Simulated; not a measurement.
# Graphene on MoSe2: bands of a van der Waals stack, part 3 of 4

Wanted: the spectral function of graphene on MoSe2 in each sheet's zone.

DFT, PBEsol, plane-wave PAW, default files, scalar-relativistic.

So far: The starting structure; Relaxation; Effective bands.

## 3. Effective bands (continued)

The intensity has structure finer than the step of the table below, so its rows give means over 1 eV, whole bins alone (the curve runs from -21.3 to 1.43 eV). Peaks (eV: height): C K -6.4: 99.5, -5.5: 78.7; C K, E along x -6.4: 108; C K, E along y -6.4: 108; C K, E along z -5.5: 89.8, -4.8: 94.8, -2.5: 133, -1.0: 57.5; Se K-beta valence -3.5: 100.0.

Shapes are the site's partial DOS without matrix elements, which overweights lines from ligand s bands. The intensity by emission energy less the core level's binding energy, zero at the Fermi level; means over each step; 7 of 10 lines; values in % of the unpolarised maximum:

| emission energy less the core level's binding energy (eV) | C K | C K, E along x | C K, E along y | C K, E along z | Se K-beta valence | Se K-beta valence, E along x | Se K-beta valence, E along y |
| --- | --- | --- | --- | --- | --- | --- | --- |
| -20 | 1.12 | 1.64 | 1.64 | 0.0927 | 1.20 | 1.18 | 1.18 |
| -19 | 4.16 | 6.19 | 6.19 | 0.108 | 1.39 | 1.38 | 1.38 |
| -18 | 8.50 | 12.7 | 12.7 | 0.127 | 1.65 | 1.63 | 1.63 |
| -17 | 11.5 | 17.1 | 17.1 | 0.153 | 2.00 | 2.00 | 2.00 |
| -16 | 13.6 | 20.4 | 20.4 | 0.195 | 2.56 | 2.58 | 2.58 |
| -15 | 15.6 | 23.3 | 23.3 | 0.333 | 3.49 | 3.57 | 3.57 |
| -14 | 15.3 | 22.7 | 22.7 | 0.680 | 4.65 | 4.81 | 4.81 |
| -13 | 18.5 | 27.3 | 27.3 | 0.697 | 5.25 | 5.37 | 5.37 |
| -12 | 23.6 | 35.2 | 35.2 | 0.510 | 5.49 | 5.55 | 5.55 |
| -11 | 23.0 | 34.1 | 34.1 | 0.692 | 6.50 | 6.55 | 6.55 |
| -10 | 28.8 | 42.6 | 42.6 | 1.12 | 8.67 | 8.76 | 8.76 |
| -9 | 33.1 | 48.5 | 48.5 | 2.41 | 12.8 | 13.0 | 13.0 |
| -8 | 45.5 | 58.3 | 58.3 | 19.8 | 21.2 | 21.9 | 21.9 |
| -7 | 73.3 | 76.4 | 76.4 | 67.1 | 39.4 | 41.5 | 41.5 |
| -6 | 80.5 | 82.3 | 82.3 | 76.9 | 67.8 | 70.7 | 70.7 |
| -5 | 64.1 | 55.5 | 55.5 | 81.4 | 88.3 | 86.4 | 86.4 |
| -4 | 58.4 | 42.3 | 42.3 | 90.4 | 98.4 | 93.7 | 93.7 |
| -3 | 48.8 | 19.1 | 19.1 | 108 | 99.3 | 93.0 | 93.0 |
| -2 | 36.5 | 1.80 | 1.80 | 106 | 89.5 | 80.9 | 80.9 |
| -1 | 14.1 | 0.915 | 0.915 | 40.6 | 59.9 | 54.4 | 54.4 |
| 0 | 2.79 | 0.602 | 0.602 | 6.35 | 31.3 | 28.8 | 28.8 |

Sums over each group's atoms; left-over states aren't shared out by site. Site centres, by row:

| group | element | shell | occupied states | centre of occupied part (eV) | centre up to the window's top (eV) |
| --- | --- | --- | --- | --- | --- |
| upper | C | 2s | 12.72 | -14.5 | -14.5 |
| upper | C | 2p | 42.76 | -7.469 | -6.374 |
| lower | Se | 4s | 14.42 | -12.57 | -12 |
| lower | Se | 4p | 33.29 | -3.78 | -2.374 |
| lower | Mo | 5s | 2.058 | -9.713 | -8.533 |
| lower | Mo | 4d | 21.17 | -3.743 | -1.349 |

Window up to 3.3 eV. Shell moments, by row:

| element | shell | occupied states an atom | centre of occupied part (eV) | rms width of occupied part (eV) | centre up to the window's top (eV) | rms width up to the window's top (eV) |
| --- | --- | --- | --- | --- | --- | --- |
| Se | 4s | 1.802 | -12.57 | 2.863 | -12 | 4.006 |
| Se | 4p | 4.162 | -3.78 | 1.906 | -2.374 | 3.023 |
| Mo | 5s | 0.5145 | -9.713 | 4.889 | -8.533 | 5.773 |
| Mo | 5p* | 0.3357 | -4.969 | 3.476 | -1.544 | 4.337 |
| Mo | 4d | 5.292 | -3.743 | 2.878 | -1.349 | 3.542 |
| C | 2s | 0.9083 | -14.5 | 3.64 | -14.5 | 3.643 |
| C | 2p | 3.054 | -7.469 | 4.137 | -6.374 | 4.933 |

Shapes are the site's partial DOS without matrix elements, which overweights lines from ligand s bands. Emission peaks, by row:

| line | energy (eV) | height (%) |
| --- | --- | --- |
| C K | -9.05 | 36.05 |
| C K | -6.8 | 82.13 |
| C K | -6.35 | 100 |
| C K | -5.5 | 78.9 |
| C K | -4.8 | 63 |
| C K | -4.25 | 63.4 |
| C K | -3.6 | 60.17 |
| C K | -2.5 | 46.5 |
| C K, E along x | -12.4 | 42.04 |
| C K, E along x | -10 | 50.81 |
| C K, E along x | -9.05 | 53.01 |
| C K, E along x | -7.9 | 65.94 |
| C K, E along x | -6.35 | 108.2 |
| C K, E along x | -5.4 | 73.43 |
| C K, E along x | -4.8 | 46.66 |
| C K, E along x | -4.25 | 51.55 |
| C K, E along y | -12.4 | 42.04 |
| C K, E along y | -10 | 50.81 |
| C K, E along y | -9.05 | 53.01 |
| C K, E along y | -7.9 | 65.94 |
| C K, E along y | -6.35 | 108.2 |
| C K, E along y | -5.4 | 73.43 |
| C K, E along y | -4.8 | 46.66 |
| C K, E along y | -4.25 | 51.55 |
| C K, E along z | -6.9 | 73.06 |
| C K, E along z | -6.35 | 83.62 |
| C K, E along z | -5.5 | 90.72 |
| C K, E along z | -4.8 | 95.68 |
| C K, E along z | -4.25 | 87.1 |
| C K, E along z | -3.6 | 108.2 |
| C K, E along z | -2.5 | 133.5 |
| C K, E along z | -1 | 57.63 |
| Se K-beta valence | -3.5 | 100 |
| Se K-beta valence, E along x | -3.6 | 95.49 |
| Se K-beta valence, E along y | -3.6 | 95.49 |
| Se K-beta valence, E along z | -2.55 | 114.4 |
| Se L3-N1 | -13.3 | 100 |
| Se L3-N1 | -4.45 | 8.368 |
| Mo L-beta2 | -13.15 | 13.75 |
| Mo L-beta2 | -2.2 | 100 |

Recipe: projected DOS times atomic cross section and asymmetry factor (linear light, 0° from the polarisation), occupied states only, Fermi edge at 300 K, a Lorentzian width of 0.1 eV growing by 0.03 eV per eV of binding energy, and a resolution of 0.35 eV. Each atom is damped by exp[−depth/(λ cos θ)], θ = 0° from the normal, λ from the universal curve. Curves are cut 10 eV under the photon energy, above any shell that the free atom's threshold puts out of reach, or at the lower edge of the window: 11.2 eV at 21.2 eV, 21.3 eV at 60 eV, 21.3 eV at 400 eV, 21.3 eV at 1486.7 eV and 21.3 eV at 5414.7 eV. A star in tables and legends marks shells that hold the states left over by the projection (0.8 % of the filled ones), a stand-in for orbitals that the files don't project on. Matrix elements of the solid and inelastic losses aren't modelled, nor non-dipole terms, which matter above 3 keV.

How the area divides among the shells (%):

| shell | 21.2 eV | 60 eV | 400 eV | 1486.7 eV | 5414.7 eV |
| --- | --- | --- | --- | --- | --- |
| Se 4s | 0.0 | 2.4 | 15.6 | 28.5 | 56.7 |
| Se 4p | 27.8 | 1.0 | 24.1 | 36.7 | 29.5 |
| Mo 5s | 0.0 | 0.1 | 0.5 | 0.8 | 1.8 |
| Mo 4d | 19.3 | 8.1 | 34.2 | 24.2 | 7.0 |
| C 2s | 1.0 | 25.7 | 20.9 | 9.2 | 4.8 |
| C 2p | 51.8 | 62.8 | 4.7 | 0.4 | 0.1 |

Cross sections used, in Mb an electron:

| shell | 21.2 eV | 60 eV | 400 eV | 1486.7 eV | 5414.7 eV |
| --- | --- | --- | --- | --- | --- |
| Se 4s | - | 0.091 | 0.0099 | 0.0011 | 8.1e-5 |
| Se 4p | 2.0 | 0.044 | 0.0076 | 6.9e-4 | 2.4e-5 |
| Mo 5s | 0.022 | 0.023 | 0.0020 | 2.2e-4 | 1.8e-5 |
| Mo 4d | 5.0 | 0.24 | 0.020 | 8.4e-4 | 1.1e-5 |
| C 2s | 0.58 | 0.38 | 0.0095 | 3.1e-4 | 6.8e-6 |
| C 2p | 2.7 | 0.33 | 0.0010 | 9.8e-6 | 5.9e-8 |

Regions along c: top from 11.9 to 20.4 Å, bottom from 0.1 to 11.9 Å.

States with weight above 0.08 nearest the zero at Γ of the zone, within the window kept, -6.0 to 3.6 eV (levels that the program groups as degenerate share a row):

| E (eV) | weight, total | weight, top | weight, bottom |
| --- | --- | --- | --- |
| -2.56 | 0.66 | 0.03 | 0.63 |
| -2.55 | 0.12 | 0.00 | 0.12 |
| -1.41 | 0.09 | 0.00 | 0.09 |
| -1.31 | 0.09 | 0.00 | 0.09 |
| -1.31 | 0.18 | 0.00 | 0.18 |
| -0.99 | 0.57 | 0.02 | 0.55 |
| 1.31 | 0.70 | 0.00 | 0.70 |
| 1.31 | 0.35 | 0.00 | 0.35 |
| 1.73 | 0.22 | 0.00 | 0.22 |
| 1.73 | 0.11 | 0.00 | 0.11 |

The largest force component on a free atom is 0.075 eV/Å. The relaxation held a dispersion term that this run leaves out, so the two needn't agree; the term doesn't enter the levels. At the Fermi level the DOS is 0.77 states/eV a cell, a small value.

## 4. Unfolding onto the lower sheet

The supercell folds the bands of 4 small cells together. Projecting each state on the small cell's wave vectors undoes that and gives the initial-state part of what angle-resolved photoemission maps, without matrix elements.

input.yaml

```yaml
crystal:
  lattice:
    - [6.540984503, 0.0, 0.0]
    - [-3.2704922515, 5.6646587453, 0.0]
    - [0.0, 0.0, 20.5755360056]
  atoms:
    - { symbol: C, position: [0.1905013207, 0.2381640296, 0.6601811891] }
    - { symbol: C, position: [0.3333333333, 0.6666666667, 0.6606974585] }
    - { symbol: C, position: [0.4761879748, 0.0952671153, 0.6605140508] }
    - { symbol: C, position: [0.6190791405, 0.5238120252, 0.6605140508] }
    - { symbol: C, position: [0.7618359704, 0.9523372911, 0.6601811891] }
    - { symbol: C, position: [0.9047328847, 0.3809208595, 0.6605140508] }
    - { symbol: C, position: [0.0476627089, 0.8094986793, 0.6601811891] }
    - { symbol: C, position: [0.2381596543, 0.0476936937, 0.6601644656] }
    - { symbol: C, position: [0.3809135749, 0.4762120172, 0.6606046076] }
    - { symbol: C, position: [0.5237879828, 0.9047015577, 0.6606046076] }
    - { symbol: C, position: [0.6666666667, 0.3333333333, 0.6604744286] }
    - { symbol: C, position: [0.8095340394, 0.7618403457, 0.6601644656] }
    - { symbol: C, position: [0.9523063063, 0.1904659606, 0.6601644656] }
    - { symbol: C, position: [0.0952984423, 0.6190864251, 0.6606046076] }
    - { symbol: Se, position: [0.0, 0.0, 0.4984687875] }
    - { symbol: Se, position: [-0.0001785794, 0.5000210802, 0.4982993382] }
    - { symbol: Se, position: [0.5001996597, 0.0001785794, 0.4982993382] }
    - { symbol: Se, position: [0.4999789198, 0.4998003403, 0.4982993382] }
    - { symbol: Mo, position: [0.1665361015, 0.3332206424, 0.4178863002] }
    - { symbol: Mo, position: [0.166684541, 0.8334638985, 0.4178863002] }
    - { symbol: Mo, position: [0.6666666667, 0.3333333333, 0.4177950183] }
    - { symbol: Mo, position: [0.6667793576, 0.833315459, 0.4178863002] }
    - { symbol: Se, position: [0.0, 0.0, 0.3373041425] }
    - { symbol: Se, position: [0.0001058754, 0.5001187745, 0.3372852732] }
    - { symbol: Se, position: [0.5000128991, -0.0001058754, 0.3372852732] }
    - { symbol: Se, position: [0.4998812255, 0.4999871009, 0.3372852732] }
kpoints:
  mp_grid: { grid: [6, 6, 1] }
scf:
  occupations: { method: fermi_dirac, width: 0.05 }
  n_extra_bands: 20
hamiltonian:
  xc: pbesol
  pseudopotentials: { kind: paw }
output:
  forces: true
  write_potential: true
  volumetric_format: []
  eigenstates:
    kpoints:
      - [-0.33333333, -0.33333333, 0.0]
      - [-0.375, -0.375, 0.0]
      - [-0.41666667, -0.41666667, 0.0]
      - [-0.45833333, -0.45833333, 0.0]
      - [0.5, 0.5, 0.0]
      - [0.45833333, 0.45833333, 0.0]
      # [... 29 more points ...]
      - [-0.25, 0.5, 0.0]
      - [-0.29166667, -0.41666667, 0.0]
    e_range: [-6.0, 4.0]
    unfold:
      supercell_matrix: [[2, 0, 0], [0, 2, 0], [0, 0, 1]]
      layers: { axis: 3, edges: [0.007075, 0.579533, 0.990906] }
efield:
  axis: 3
  dipole_correction: true
```

On the command line:

```bash
$ dft run input.yaml --threads 4 --pin off --max-ram 14336MiB --backend cpu --events-out ev --progress --plain --runs-dir out
```

Numbers of over 12 decimals in the logs are rounded to 6 here.

Log:

```text
[...]
Crystal: 26 atoms, lattice volume = 762.374 Å³
Basis set: ecut = 420 eV, 14805 PW (Γ), exchange–correlation on 90×90×288 points (8 copies of the dense FFT grid, shifted against one another)
Bands: 140, of which v1, the nominal top of the filled ones, is band 120 counted from 1 (119 counted from 0)
Symmetry: 3 space group operations
[...]
k-points: 8 of 36 (time reversal used)
[...]
SCF iter   1: F=—  HF=-66445.521726 eV  |F-HF|=—  |Δ(HF+E_count)|=         —  Δρ=3.98e-3  dr2=1.31e-1  ethr=1.77e-3  p=0.117 e·Å  D=2.78e-2 V/Å  ΔV_dip=-0.57 eV  dr2_dipole=1.42e-3  V_vac-E_F(+/−)=4.28/4.86 eV  ⟨swp⟩=7.4  Hψ=4377  notcnv=0  defer=2
[...]
SCF iter  11: F=-66445.532279 eV  HF=-66445.532279 eV  |F-HF|=7.16e-8  |Δ(HF+E_count)|=   1.96e-7  Δρ=2.26e-6  dr2=3.12e-8  ethr=4.17e-11  p=0.058 e·Å  D=1.37e-2 V/Å  ΔV_dip=-0.28 eV  dr2_dipole=3.26e-9  V_vac-E_F(+/−)=4.39/4.67 eV  ⟨swp⟩=18.0  Hψ=8803  notcnv=0
SCF 1 converged in 11 iterations: F = -66445.532279 eV  dr2 = 3.12e-8
[...]
SCF converged after 11 iterations
Free energy (F): -66445.532279 eV
[...]
Internal energy: -66445.524578 eV  (E = F + TS)
E sigma→0 (E₀):  -66445.528428 eV
Entropy (-TS):   -0.007702 eV (-0.296 meV/atom)
Fermi energy:    2.774138 eV
Dipole field:    D = 0.013724 V/Å  (p = 0.057820 e·Å, saw-weighted, corrected)
Work function:   Φ+ = 4.3881 eV   Φ− = 4.6705 eV
[...]
--- Forces (eV/Å), atoms counted from 1 ---
  atom   1  C      0.00292509     0.00290399     0.03884754
  atom   2  C     -0.00000000    -0.00000000     0.04136543
  atom   3  C      0.00181698    -0.00159087     0.03504614
  atom   4  C     -0.00228622    -0.00077811     0.03504614
  atom   5  C     -0.00397748     0.00108121     0.03884754
  atom   6  C      0.00046925     0.00236898     0.03504614
  atom   7  C      0.00105239    -0.00398520     0.03884754
  atom   8  C      0.00439816     0.00087465     0.03888534
  atom   9  C      0.00220549    -0.00177217     0.03578091
  atom  10  C      0.00043200     0.00279609     0.03578091
  atom  11  C     -0.00000000     0.00000000     0.03990418
  atom  12  C     -0.00144161    -0.00424624     0.03888534
  atom  13  C     -0.00295655     0.00337159     0.03888534
  atom  14  C     -0.00263749    -0.00102392     0.03578091
  atom  15  Se    -0.00000000     0.00000000    -0.00313535
  atom  16  Se    -0.00265836    -0.00161068    -0.00088050
  atom  17  Se    -0.00006571     0.00310755    -0.00088050
  atom  18  Se     0.00272407    -0.00149687    -0.00088050
  atom  19  Mo     0.00027868     0.00086201    -0.05512592
  atom  20  Mo     0.00060718    -0.00067235    -0.05512592
  atom  21  Mo     0.00000000     0.00000000    -0.05448913
  atom  22  Mo    -0.00088587    -0.00018966    -0.05512592
  atom  23  Se    -0.00000000     0.00000000    -0.07516331
  atom  24  Se    -0.00073791    -0.00054512    -0.07544155
  atom  25  Se    -0.00010314     0.00091161    -0.07544155
  atom  26  Se     0.00084104    -0.00036648    -0.07544155
  max |Σ_I F_I| component: 1.82e-4 eV/Å
--- Band table (eV; the first three rows and the last of 8) ---
  k-point 0: bands = [... 116 lower, 1.4637, 1.4663, 1.4663, 1.7799, 4.0867, 4.0867, 4.0882, 4.5011, ... 16 higher]
  k-point 1: bands = [... 116 lower, 1.3704, 1.6756, 1.6780, 1.7517, 4.0905, 4.1025, 4.1047, 4.3430, ... 16 higher]
  k-point 2: bands = [... 116 lower, 1.1892, 1.5896, 1.6763, 1.6820, 4.0517, 4.0550, 4.0703, 4.1762, ... 16 higher]
  k-point 7: bands = [... 116 lower, 1.3308, 1.3334, 2.0783, 2.7738, 2.7745, 3.6424, 3.7358, 3.7404, ... 16 higher]
```

Run time: 5 min. Hardware: 4 threads of Arm Neoverse V1, shared host; peak memory 3.9 GiB.

A(k,E), total over k along the path and E. Zero: Fermi level.

Values in eV⁻¹, 12 rows by 16 columns, each cell a mean:
```
0.2 0.2 1.0 1.3 1.7 0.4 0.6 0.8 0.6 1.2 1.2 2.3 2.5 2.1 0.7 0.2
1.7 1.5 0.6 1.0 0.5 3.2 4.7 4.4 2.4 0.5 1.6 0.8 0.2 1.2 2.1 1.7
1.2 1.8 2.9 2.5 3.3 2.2 0.2 0.8 3.2 3.5 2.5 2.2 2.2 2.2 1.2 1.1
1.3 1.0 1.2 1.3 1.0 0.1 0.0 0.1 0.2 1.0 0.6 0.3 0.3 0.3 1.0 1.3
0.2 0.1 0.1 0.6 0.1 0.0 0.0 0.0 0.1 0.1 0.1 0.0 0.0 0.0 0.1 0.2
1.2 0.9 0.6 0.3 0.2 0.8 1.0 1.0 0.4 0.1 0.1 0.1 0.2 0.9 1.2 1.3
0.1 1.0 1.7 2.3 2.3 1.7 1.8 1.6 2.2 1.8 2.5 2.5 2.3 0.6 0.2 0.1
1.5 1.7 1.5 1.2 1.4 1.8 1.8 1.6 2.3 2.6 1.9 1.5 1.2 2.1 1.4 1.2
2.4 0.8 1.3 0.8 1.4 2.9 3.0 3.4 1.6 1.0 1.3 2.1 1.4 1.2 2.0 2.9
2.0 3.0 1.6 1.7 2.2 0.7 0.3 0.2 1.6 1.5 0.7 1.1 2.9 3.4 3.5 2.1
3.4 2.5 2.4 2.3 0.4 0.1 0.1 0.1 0.2 1.7 2.5 1.8 1.5 1.3 1.5 3.0
1.9 2.4 2.1 1.3 1.7 0.4 0.0 0.0 1.0 1.6 1.6 1.8 1.2 1.1 1.5 1.9
```
Columns: k along the path (Å⁻¹) from 0 to 3.03; rows upwards: E (eV) from -5.7 to 3.53.

A(k,E), top over k along the path and E. Zero: Fermi level.

Ten even steps from '0' (0.00 eV⁻¹) to '9' (3.06 eV⁻¹), each cell a mean:
```
000000002102122000000121200000
000000031001002100000200100000
100000410010001200002000110001
010013100110000120020000021000
001221001200000113210000002100
000000001000000012210000000000
000000011000000000000000000000
000000020000000000000000000000
000000300000000000000000000000
000002000000000000000000000000
000011000000000000000000000000
000120000000000000110000000000
002200000000000001112000000000
023210000000000000001100001221
652111000000000000001110011135
720000000000000000000344310158
130000000000000000002351368731
011000000000100000021009885310
023100000000000000111131001121
855632210000000001210110000127
220120023000000012100200000342
025421001300000141103100002120
```
Columns: k along the path (Å⁻¹) from 0 to 3.03; rows upwards: E (eV) from -5.7 to 3.53.

(Continued in part 4 of 4.)

[Logs are printed without paths, hosts, clocks, repeated set-up lines and the standing remarks that a program may print on its own settings, such as how far it seeks lower states.]

[Hosts, paths, dates, database ids (printed as entryN), source tags and the programs' standing remarks are cut or masked in the printed files.]

[Maps of the electrostatic potential energy from the program leave out the sawtooth potential of an applied field or a dipole correction, so their vacuum need not be flat; work functions include it.]
